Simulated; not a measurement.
# AlVB in the AlB2 type: lattice stability ahead of a resistivity run

The plan: relax AlVB in the AlB2 type, check its phonons, and, if the lattice is stable, compute its Eliashberg function and ρ(T).

Main program and level: unnamed code; DFT PBEsol, scalar-relativistic, plane waves, PAW; PAW set soft_1.

The structure was built from a prototype and need not be the compound's stable phase.

## (1) Set-up

It takes space group P-6m2 (No. 187, hexagonal). Conventional cell: a = 3.451 Å, b = 3.451 Å, c = 3.624 Å, α = 90.00°, β = 90.00°, γ = 120.00°. Nearest to V lie 6 B at 2.69 Å and 6 Al at 2.69 Å. Nearest to B lie 3 Al at 1.99 Å and 6 V at 2.69 Å. Nearest to Al lie 3 B at 1.99 Å and 6 V at 2.69 Å. Farther neighbours are not listed.

## (2) Rough relaxation

Large forces or a large pressure at the start call for a first relaxation with loose thresholds.

input.yaml

```yaml
crystal:
  lattice:
    - [3.4512, 0.0, 0.0]
    - [-1.7256, 2.98883, 0.0]
    - [0.0, 0.0, 3.62376]
  atoms:
    - { symbol: V, position: [0.0, 0.0, 0.0] }
    - { symbol: B, position: [0.33333333, 0.66666667, 0.5] }
    - { symbol: Al, position: [0.66666667, 0.33333333, 0.5] }
kpoints:
  mp_grid: { grid: [6, 6, 6] }
hamiltonian:
  xc: pbesol
  pseudopotentials: { kind: paw, paw: { folder: soft_1 }, xc_functional: pbe }
scf:
  occupations: { method: gaussian, width: 0.1 }
output:
  forces: true
  stress: true
  eigenvalues: true
relax:
  adjacent_minimum: "off"
  f_tol: 0.05
  max_steps: 80
  cell: { stress_tol: 0.5 }
```

Launch:

```console
> dft run input.yaml --threads 4 --pin off --max-ram 12288MiB --backend cpu --events-out ev --progress --plain --runs-dir out
```

Numbers of over 12 decimals in the logs are rounded to 6 here.

The log of the run:

```text
The last accepted step is kept in <dir> (removed where the run ends without a failure and the disk answers)
Engine: dft, aarch64-unknown-linux-gnu
Pseudopotentials: kind: paw
Pseudopotential: V, paw, valence charge 13, recommended cutoff 420 eV (normal), soft_1/V.paw
Pseudopotential: B, paw, valence charge 3, recommended cutoff 420 eV (normal), soft_1/B.paw
Pseudopotential: Al, paw, valence charge 3, recommended cutoff 420 eV (normal), soft_1/Al.paw
Functional definition: PBEsol
  exchange = pbesol_x
  correlation = pbesol_c
Crystal: 3 atoms, lattice volume = 37.379 Å³
Basis set: ecut = 420 eV, 721 PW (Γ), exchange–correlation on 48×48×50 points (8 copies of the dense FFT grid, shifted against one another)
Bands: 14, of which v1, the nominal top of the filled ones, is band 10 counted from 1 (9 counted from 0)
Symmetry: 12 space group operations
Space group: P-6m2 (ITA 187), of the structure as read, at distance tolerance 3.3e-5 Å
k-points: 28 of 216 (time reversal used)
Non-local potential: V, projectors of the file, l = 0: 3, l = 1: 2, l = 2: 3, l = 3: 1
Non-local potential: B, projectors of the file, l = 0: 2, l = 1: 2, l = 2: 1
Non-local potential: Al, projectors of the file, l = 0: 2, l = 1: 2, l = 2: 1
PAW form: soft (Blöchl's): semilocal exchange-correlation on the pseudo side does not see the compensation charge
PAW frozen core: V, regenerated for the run's functional, and the local potential with it (the file was generated under x = pbe(κ = 0.804, μ = 0.219515), c = pbe(β = 0.066725))
PAW frozen core: B, regenerated for the run's functional, and the local potential with it (the file was generated under x = pbe(κ = 0.804, μ = 0.219515), c = pbe(β = 0.066725))
PAW frozen core: Al, regenerated for the run's functional, and the local potential with it (the file was generated under x = pbe(κ = 0.804, μ = 0.219515), c = pbe(β = 0.066725))
PAW one-centre angular grid: V, 590 points (default); XC on 64 Gauss nodes
PAW one-centre angular grid: B, 110 points (default); XC on 64 Gauss nodes
PAW one-centre angular grid: Al, 110 points (default); XC on 64 Gauss nodes
Initial density: superposition of atomic densities (chi_scale 0.1, normalization cell, long waves kept (reshape's long-wave potential 0.00 eV rms))
Initial wavefunctions: pseudopotential atomic-orbital guess
Functional: x = pbesol(κ = 0.804, μ = 0.123457), c = pbesol(β = 0.046)
SCF iter   1: F=—  HF=-3562.673865 eV  |F-HF|=—  |Δ(HF+E_count)|=         —  Δρ=9.68e-2  dr2=5.99e0  ethr=3.10e-3  ⟨swp⟩=4.2  Hψ=1869  notcnv=0
preconditioner: auto → none  [metal: Δε(μ)=0.064 eV  Ē_g=6.446 eV  σ=0.100 eV  W_gap=0.34  n_scr=8 (ndim 8)  ℏωp=20.1 eV  f_vac=0.000  D(μ)=2.00/eV (n_scr^D=20)  sad-step TF]
SCF iter   2: F=—  HF=-3562.095931 eV  |F-HF|=—  |Δ(HF+E_count)|=   5.78e-1  Δρ=6.56e-2  dr2=2.86e0  ethr=3.10e-3  ⟨swp⟩=2.0  Hψ=724  notcnv=0  defer=5
SCF iter   3: F=—  HF=-3561.624947 eV  |F-HF|=—  |Δ(HF+E_count)|=   4.71e-1  Δρ=6.98e-3  dr2=2.21e-2  ethr=3.10e-3  ⟨swp⟩=2.1  Hψ=681  notcnv=0  defer=5
SCF iter   4: F=—  HF=-3561.621290 eV  |F-HF|=—  |Δ(HF+E_count)|=   3.66e-3  Δρ=1.62e-3  dr2=9.95e-4  ethr=1.16e-4  ⟨swp⟩=1.3  Hψ=619  notcnv=0  defer=1
SCF iter   5: F=—  HF=-3561.621034 eV  |F-HF|=—  |Δ(HF+E_count)|=   2.56e-4  Δρ=5.37e-4  dr2=1.40e-4  ethr=5.24e-6  ⟨swp⟩=2.8  Hψ=635  notcnv=0  defer=1
SCF iter   6: F=—  HF=-3561.621011 eV  |F-HF|=—  |Δ(HF+E_count)|=   2.28e-5  Δρ=4.08e-5  dr2=4.25e-7  ethr=7.35e-7  ⟨swp⟩=1.6  Hψ=415  notcnv=0  defer=1
SCF iter   7: F=—  HF=-3561.621011 eV  |F-HF|=—  |Δ(HF+E_count)|=   2.10e-7  Δρ=1.06e-5  dr2=2.39e-8  ethr=5.26e-10  ⟨swp⟩=5.2  Hψ=1646  notcnv=0
SCF iter   8: F=-3561.621011 eV  HF=-3561.621011 eV  |F-HF|=1.64e-9  |Δ(HF+E_count)|=  7.94e-10  Δρ=2.87e-6  dr2=2.41e-9  ethr=1.26e-10  ⟨swp⟩=2.0  Hψ=1243  notcnv=0
SCF 1 converged in 8 iterations: F = -3561.621011 eV  dr2 = 2.41e-9
  greatest PAW one-centre occupation: 1.000 electrons in one spin orbital (limit 2), on the V atom at site 0 (counted from 0), in its partial waves of l = 0
relax step   1: F+E_penalty+E_count = -3561.62101063 eV  Δ(F+E_penalty+E_count) = +0.000e0 eV  max|allowed force component| = 9.252e-17 eV/Å  Δτ_max = 0.0000 Å  P = -8.053 GPa  Ω = 37.379 Å³  (8 SCF iters, dr2 threshold 1.00e-7 eV, accepted)
Crystal: 3 atoms, lattice volume = 35.960 Å³
Basis set: ecut = 420 eV, 701 PW (Γ), exchange–correlation on 48×48×50 points (8 copies of the dense FFT grid, shifted against one another)
Initial density: handed on by an earlier stage of this run
Initial wavefunctions: those handed on with the density
iter 1 solved again at ethr=4.86e-5 eV; its pass at ethr=3.10e-3 eV (dr2=9.24e-3 eV) is discarded
SCF iter   1: F=—  HF=-3561.945480 eV  |F-HF|=—  |Δ(HF+E_count)|=         —  Δρ=5.13e-3  dr2=9.45e-3  ethr=4.86e-5  ⟨swp⟩=1.0  Hψ=2509  notcnv=0
preconditioner: auto → none  [metal: Δε(μ)=0.032 eV  Ē_g=6.032 eV  σ=0.100 eV  W_gap=0.18  n_scr=8 (ndim 8)  ℏωp=20.5 eV  f_vac=0.000  D(μ)=2.58/eV (n_scr^D=20)]
SCF iter   2: F=—  HF=-3561.943768 eV  |F-HF|=—  |Δ(HF+E_count)|=   1.71e-3  Δρ=2.15e-3  dr2=1.67e-3  ethr=4.86e-5  ⟨swp⟩=1.2  Hψ=397  notcnv=0
SCF iter   3: F=—  HF=-3561.943617 eV  |F-HF|=—  |Δ(HF+E_count)|=   1.51e-4  Δρ=3.71e-4  dr2=3.45e-5  ethr=8.77e-6  ⟨swp⟩=1.3  Hψ=432  notcnv=0
SCF iter   4: F=—  HF=-3561.943588 eV  |F-HF|=—  |Δ(HF+E_count)|=   2.90e-5  Δρ=5.96e-5  dr2=5.58e-7  ethr=1.82e-7  ⟨swp⟩=2.1  Hψ=496  notcnv=0
iter 5 did not close the SCF: its close was put off for the readings that it lacked (scf_convergence_deferred on its scf_iter line)
SCF iter   5: F=-3561.943589 eV  HF=-3561.943589 eV  |F-HF|=3.17e-8  |Δ(HF+E_count)|=   3.59e-7  Δρ=1.26e-5  dr2=4.61e-8  ethr=2.94e-9  ⟨swp⟩=2.4  Hψ=588  notcnv=0
SCF iter   6: F=-3561.943589 eV  HF=-3561.943589 eV  |F-HF|=1.05e-9  |Δ(HF+E_count)|=   6.23e-9  Δρ=1.77e-6  dr2=1.15e-9  ethr=2.43e-10  ⟨swp⟩=2.0  Hψ=1181  notcnv=0
SCF 2 converged in 6 iterations: F = -3561.943589 eV  dr2 = 1.15e-9
relax step   2: F+E_penalty+E_count = -3561.94358877 eV  Δ(F+E_penalty+E_count) = -3.226e-1 eV  max|allowed force component| = 1.665e-16 eV/Å  Δτ_max = 0.0000 Å  P = -6.075 GPa  Ω = 35.960 Å³  energy of the carried Pulay correction = +9.108e-4 eV  (6 SCF iters, dr2 threshold 3.00e-7 eV, accepted)
Crystal: 3 atoms, lattice volume = 34.478 Å³
Basis set: ecut = 420 eV, 665 PW (Γ), exchange–correlation on 48×48×50 points (8 copies of the dense FFT grid, shifted against one another)
iter 1 solved again at ethr=7.35e-5 eV; its pass at ethr=3.10e-3 eV (dr2=1.40e-2 eV) is discarded
SCF iter   1: F=—  HF=-3562.167207 eV  |F-HF|=—  |Δ(HF+E_count)|=         —  Δρ=5.77e-3  dr2=1.43e-2  ethr=7.35e-5  ⟨swp⟩=1.0  Hψ=2516  notcnv=0
preconditioner: auto → none  [metal: Δε(μ)=0.024 eV  Ē_g=6.286 eV  σ=0.100 eV  W_gap=0.13  n_scr=8 (ndim 8)  ℏωp=21.0 eV  f_vac=0.000  D(μ)=2.84/eV (n_scr^D=28)]
SCF iter   2: F=—  HF=-3562.164143 eV  |F-HF|=—  |Δ(HF+E_count)|=   3.06e-3  Δρ=2.13e-3  dr2=2.01e-3  ethr=7.35e-5  ⟨swp⟩=1.6  Hψ=438  notcnv=0
SCF iter   3: F=—  HF=-3562.163910 eV  |F-HF|=—  |Δ(HF+E_count)|=   2.33e-4  Δρ=5.95e-4  dr2=1.23e-4  ethr=1.06e-5  ⟨swp⟩=1.0  Hψ=392  notcnv=0
SCF iter   4: F=—  HF=-3562.163901 eV  |F-HF|=—  |Δ(HF+E_count)|=   8.71e-6  Δρ=8.68e-5  dr2=1.07e-6  ethr=6.48e-7  ⟨swp⟩=2.2  Hψ=506  notcnv=0
iter 5 did not close the SCF: its close was put off for the readings that it lacked (scf_convergence_deferred on its scf_iter line)
SCF iter   5: F=-3562.163901 eV  HF=-3562.163902 eV  |F-HF|=9.02e-8  |Δ(HF+E_count)|=   4.26e-7  Δρ=2.18e-5  dr2=1.43e-7  ethr=5.62e-9  ⟨swp⟩=2.0  Hψ=540  notcnv=0
SCF iter   6: F=-3562.163902 eV  HF=-3562.163902 eV  |F-HF|=1.47e-9  |Δ(HF+E_count)|=   1.54e-8  Δρ=2.00e-6  dr2=1.56e-9  ethr=7.55e-10  ⟨swp⟩=2.2  Hψ=1293  notcnv=0
SCF 3 converged in 6 iterations: F = -3562.163902 eV  dr2 = 1.56e-9
relax step   3: F+E_penalty+E_count = -3562.16390157 eV  Δ(F+E_penalty+E_count) = -2.203e-1 eV  max|allowed force component| = 3.084e-17 eV/Å  Δτ_max = 0.0000 Å  P = -2.591 GPa  Ω = 34.478 Å³  energy of the carried Pulay correction = +1.894e-3 eV  (6 SCF iters, dr2 threshold 3.00e-7 eV, accepted)
[...]
relax step   4: F+E_penalty+E_count = -3562.27389553 eV  Δ(F+E_penalty+E_count) = -1.100e-1 eV  max|allowed force component| = 1.311e-16 eV/Å  Δτ_max = 0.0000 Å  P = -2.477 GPa  Ω = 33.863 Å³  energy of the carried Pulay correction = +2.341e-3 eV  (6 SCF iters, dr2 threshold 3.00e-7 eV, accepted)
[...]
relax step   5: F+E_penalty+E_count = -3562.28709146 eV  Δ(F+E_penalty+E_count) = -1.320e-2 eV  max|allowed force component| = 1.280e-16 eV/Å  Δτ_max = 0.0000 Å  P = +1.071 GPa  Ω = 32.975 Å³  energy of the carried Pulay correction = +2.955e-3 eV  (6 SCF iters, dr2 threshold 3.00e-7 eV, accepted)
[...]
relax step   6: F+E_penalty+E_count = -3562.28771985 eV  Δ(F+E_penalty+E_count) = -6.284e-4 eV  max|allowed force component| = 1.542e-16 eV/Å  Δτ_max = 0.0000 Å  P = -0.046 GPa  Ω = 33.200 Å³  energy of the carried Pulay correction = +2.801e-3 eV  (6 SCF iters, dr2 threshold 3.00e-7 eV, accepted)
Basis set: ecut = 420 eV, 641 PW (Γ), exchange–correlation on 48×48×48 points (8 copies of the dense FFT grid, shifted against one another)
Initial wavefunctions: pseudopotential atomic-orbital guess (no wavefunctions were taken with the density)
iter 1 solved again at ethr=4.72e-8 eV; its pass at ethr=3.10e-3 eV (dr2=8.97e-6 eV) is discarded
SCF iter   1: F=—  HF=-3562.287075 eV  |F-HF|=—  |Δ(HF+E_count)|=         —  Δρ=4.51e-4  dr2=2.77e-6  ethr=4.72e-8  ⟨swp⟩=3.0  Hψ=2995  notcnv=0
preconditioner: auto → none  [metal: Δε(μ)=0.034 eV  Ē_g=6.485 eV  σ=0.100 eV  W_gap=0.19  n_scr=8 (ndim 8)  ℏωp=21.4 eV  f_vac=0.000  D(μ)=2.90/eV (n_scr^D=26)]
SCF iter   2: F=—  HF=-3562.287066 eV  |F-HF|=—  |Δ(HF+E_count)|=   9.43e-6  Δρ=2.25e-4  dr2=7.27e-7  ethr=1.46e-8  ⟨swp⟩=1.8  Hψ=547  notcnv=0
SCF iter   3: F=—  HF=-3562.287061 eV  |F-HF|=—  |Δ(HF+E_count)|=   4.57e-6  Δρ=1.73e-5  dr2=3.69e-8  ethr=3.83e-9  ⟨swp⟩=2.6  Hψ=641  notcnv=0
iter 4 did not close the SCF: its close was put off for the readings that it lacked (scf_convergence_deferred on its scf_iter line)
SCF iter   4: F=-3562.287061 eV  HF=-3562.287061 eV  |F-HF|=7.58e-10  |Δ(HF+E_count)|=   2.12e-8  Δρ=2.84e-6  dr2=1.19e-9  ethr=1.94e-10  ⟨swp⟩=2.9  Hψ=661  notcnv=0
iter 5 did not close the SCF: its close was put off for the readings that it lacked (scf_convergence_deferred on its scf_iter line)
SCF iter   5: F=-3562.287061 eV  HF=-3562.287061 eV  |F-HF|=5.18e-11  |Δ(HF+E_count)|=  2.16e-10  Δρ=8.67e-7  dr2=8.07e-11  ethr=6.27e-12  ⟨swp⟩=1.0  Hψ=392  notcnv=0
SCF iter   6: F=-3562.287061 eV  HF=-3562.287061 eV  |F-HF|=1.46e-11  |Δ(HF+E_count)|=  1.27e-11  Δρ=3.64e-7  dr2=2.09e-11  ethr=1.00e-12  ⟨swp⟩=2.0  Hψ=988  notcnv=0
SCF 7 converged in 6 iterations: F = -3562.287061 eV  dr2 = 2.09e-11
relax step   7: F+E_penalty+E_count = -3562.28706106 eV  Δ(F+E_penalty+E_count) = +6.588e-4 eV  max|allowed force component| = 1.419e-16 eV/Å  Δτ_max = 0.0000 Å  P = -0.035 GPa  Ω = 33.200 Å³  stress off target by 1.16e-1 GPa  SCF on the basis re-selected at this cell (its energy is not comparable with the rows above)  (6 SCF iters)
basis re-selected at this cell: Δ(F+E_penalty+E_count) = +6.588e-4 eV, ΔP = +0.012 GPa vs the last step (what re-selecting the basis moved, of the pressure what is left beyond the Pulay correction that the steps carried, after the strain that the cell walked since its last selection, with what the two solves' SCF thresholds leave and, on support functions, any second-order correction that the steps lacked; it is no measure of the basis error at this ecutwfc). The dense FFT grid was sized anew with the basis: this SCF ran on 24×24×24 points, the steps before it on 24×24×25, so part of this shift can come from that change (see relax.cell in the input reference). [rest of the remark cut]
SCF converged after 6 iterations
Free energy (F): -3562.287061 eV
Harris-Foulkes:  -3562.287061 eV  (|F-HF|=1.46e-11)
Internal energy: -3562.272583 eV  (E = F + TS)
E sigma→0 (E₀):  -3562.279822 eV
Entropy (-TS):   -0.014478 eV (-4.826 meV/atom)
Fermi energy:    13.254056 eV
--- Per-component energies (eV) ---
  E_band       = -154.120630
  E_kinetic    = 369.943842
  E_local      = -1333.181469  (includes V_loc(G=0)·N_el)
  E_nonlocal   = 104.520600
  E_hartree    = 570.126702
  E_xc         = -185.359559
  E_vxc        = -214.309852  (∫ρ·V_xc dr)
  E_paw        = -1633.110114  (= ΣΔE_a)
  E_vpaw       = -221.348026  (= ΣTr[D̂ρ^β])
  E_aug_tail   = 0.001044  (compensation charges beyond the density's cutoff)
  E_ewald      = -1455.397160
  E_core_change = 0.183529  (= ΣΔE_core)
  E_smearing   = -0.014478  (= −TS)
  E_closure    = 0.000000  (closes the sum)
  Σ components = -3562.287061   (vs F -3562.287061, Δ=0.00e0)
--- Forces (eV/Å), atoms counted from 1 ---
  atom   1  V      0.00000000     0.00000000     0.00000000
  atom   2  B     -0.00000000    -0.00000000    -0.00000000
  atom   3  Al    -0.00000000     0.00000000     0.00000000
  max |Σ_I F_I| component: 3.70e-17 eV/Å
--- Stress (GPa, compression-positive) ---
        0.005950       0.000000      -0.000000
        0.000000       0.005950       0.000000
       -0.000000       0.000000      -0.116100
  P = ⅓ Tr σ = -0.0347 GPa (-0.347 kbar)
--- Band table (eV; the first three rows and the last of 28) ---
  k-point 0: bands = [... 6 lower, 9.9874, 10.9591, 13.7411, 13.7411, 14.2215, 15.0492, 15.0492, 15.7170]
  k-point 1: bands = [... 6 lower, 10.2696, 10.2696, 12.7957, 12.7957, 13.7850, 15.4641, 15.4641, 16.2782]
  k-point 2: bands = [... 6 lower, 10.8913, 10.8913, 12.0319, 12.0319, 14.4468, 14.6632, 14.6632, 17.1967]
  k-point 27: bands = [... 6 lower, 9.0435, 9.4998, 10.1859, 13.9122, 14.7290, 14.8097, 15.4605, 16.2969]
--- Relaxed structure (6 steps of the walk, 6 accepted, 1 SCFs on fresh bases) ---
  F+E_penalty+E_count = -3562.28706106 eV   max|allowed force component| = 1.419e-16 eV/Å   (the final SCF, on the basis selected at the relaxed cell)
  cell:  # Å, volume = 33.2003 Å³
    - [3.557956, 0, 0.0]
    - [-1.778978, 3.081280, 0.0]
    - [0.0, 0.0, 3.028378]
  atoms:
    - { symbol: V, position: [0, 0, 0.0] }
    - { symbol: B, position: [0.333333, 0.666667, 0.5] }
    - { symbol: Al, position: [0.666667, 0.333333, 0.5] }
```

Wall time 4.1 s (4 threads of Arm Neoverse V1, shared host); peak memory 0.47 GiB.

This run has no spin polarisation, although V can carry a moment.

Step by step:

| step | energy less that of the first step (eV) | largest force component (eV/Å) | pressure (GPa) | volume (Å³) |
| --- | --- | --- | --- | --- |
| 1 | 0.0000 | 0.0000 | -8.05 | 37.38 |
| 2 | -0.3226 | 0.0000 | -6.08 | 35.96 |
| 3 | -0.5429 | 0.0000 | -2.59 | 34.48 |
| 4 | -0.6529 | 0.0000 | -2.48 | 33.86 |
| 5 | -0.6661 | 0.0000 | 1.07 | 32.97 |
| 6 | -0.6667 | 0.0000 | -0.05 | 33.20 |
| 7* | -0.6660 | 0.0000 | -0.03 | 33.20 |

Relaxation steps marked * repeat the geometry before them on a plane-wave basis chosen anew for their cell, so energy and pressure can jump there.

The run keeps the 12 symmetry operations that it works with, so distortions that break them were not tested.

| cell as run | before | after | change |
| --- | --- | --- | --- |
| a (Å) | 3.451 | 3.558 | +3.1 % |
| b (Å) | 3.451 | 3.558 | +3.1 % |
| c (Å) | 3.624 | 3.028 | -16.4 % |
| volume (Å³/atom) | 12.46 | 11.07 | -11.2 % |

Final coordinates:

```xyz
3
Lattice="3.5580 0.0000 0.0000 -1.7790 3.0813 0.0000 0.0000 0.0000 3.0284" Properties=species:S:1:pos:R:3 pbc="T T T"
V     0.0000    0.0000    0.0000
B     0.0000    2.0542    1.5142
Al    1.7790    1.0271    1.5142
```

Numbers from this step:

* pressure: -0.03473 GPa
* volume per atom: 11.07 Å³/atom
* metallic on mesh: yes
* gap on the k-mesh: 0 eV

The largest force is now zero by symmetry and the largest stress component 0.12 GPa.

## (3) Relaxation

Lattice constant and positions set the bands and the force constants, so the cell is relaxed first.

input.yaml, the sections that differ from step 2:

```yaml
crystal:
  lattice:
    - [3.557955506, 0.0, 0.0]
    - [-1.778977753, 3.0812798537, 0.0]
    - [0.0, 0.0, 3.0283784017]
  atoms:
    - { symbol: V, position: [0.0, 0.0, 0.0] }
    - { symbol: B, position: [0.3333333333, 0.6666666667, 0.5] }
    - { symbol: Al, position: [0.6666666667, 0.3333333333, 0.5] }
kpoints:
  mp_grid: { grid: [9, 9, 10] }
relax:
  adjacent_minimum: "off"
  f_tol: 0.005
  max_steps: 80
  cell: { stress_tol: 0.05 }
# hamiltonian, scf, output: as in step 2
```

The log of the run:

```text
[the first part of the log is left out]
  E_paw        = -1633.095135  (= ΣΔE_a)
  E_vpaw       = -221.314952  (= ΣTr[D̂ρ^β])
  E_aug_tail   = 0.001029  (compensation charges beyond the density's cutoff)
  E_ewald      = -1455.208120
  E_core_change = 0.183529  (= ΣΔE_core)
  E_smearing   = -0.010255  (= −TS)
  E_closure    = 0.000000  (closes the sum)
  Σ components = -3562.290652   (vs F -3562.290652, Δ=0.00e0)
[...]
--- Stress (GPa, compression-positive) ---
       -0.002646       0.000000       0.000000
       -0.000000      -0.002646       0.000000
        0.000000       0.000000       0.004820
  P = ⅓ Tr σ = -0.0002 GPa (-0.002 kbar)
--- Band table (eV; the first three rows and the last of 72) ---
[...]
--- Relaxed structure (4 steps of the walk, 4 accepted, 1 SCFs on fresh bases) ---
[...]
cell:  # Å, volume = 33.2369 Å³
    - [3.550917, -7.81463592641579e-19, 0]
    - [-1.775458, 3.075184, 0]
    - [0, 0, 3.043753]
  atoms:
    - { symbol: V, position: [0, 0, 0] }
    - { symbol: B, position: [0.333333, 0.666667, 0.500000] }
    - { symbol: Al, position: [0.666667, 0.333333, 0.500000] }
```

Wall time 5.7 s (4 threads); peak memory 0.52 GiB.

Relaxation path:

| step | energy less that of the first step (eV) | largest force component (eV/Å) | pressure (GPa) | volume (Å³) |
| --- | --- | --- | --- | --- |
| 1 | 0.0000 | 0.0000 | -0.02 | 33.20 |
| 2 | -0.0006 | 0.0000 | -0.22 | 33.27 |
| 3 | -0.0006 | 0.0000 | -0.07 | 33.25 |
| 4 | -0.0006 | 0.0000 | 0.00 | 33.24 |
| 5 | -0.0007 | 0.0000 | 0.00 | 33.24 |

The log counts 1 steps on a newly chosen plane-wave basis, not all of them marked here; energy and pressure can jump at such steps.

| conventional cell, symmetrised | before | after | change |
| --- | --- | --- | --- |
| a (Å) | 3.558 | 3.551 | -0.2 % |
| b (Å) | 3.558 | 3.551 | -0.2 % |
| c (Å) | 3.028 | 3.044 | +0.5 % |
| volume (Å³/atom) | 11.07 | 11.08 | +0.1 % |

The relaxed structure:

```xyz
3
Lattice="3.5509 0.0000 0.0000 -1.7755 3.0752 0.0000 0.0000 0.0000 3.0438" Properties=species:S:1:pos:R:3 pbc="T T T"
V     0.0000    0.0000    0.0000
B     0.0000    2.0501    1.5219
Al    1.7755    1.0251    1.5219
```

This step gave:

```
pressure        : -1.58e-4 GPa
volume per atom : 11.08 Å³/atom
```

The largest force is now zero by symmetry and the largest stress component 0.0048 GPa.

(Part 1 of 3 ends here.)

[Logs are printed without paths, hosts, clocks, repeated set-up lines and the standing remarks that a program may print on its own settings, such as how far it seeks lower states.]

[Hosts, paths, dates, database ids (printed as entryN), source tags and the programs' standing remarks are cut or masked in the printed files.]
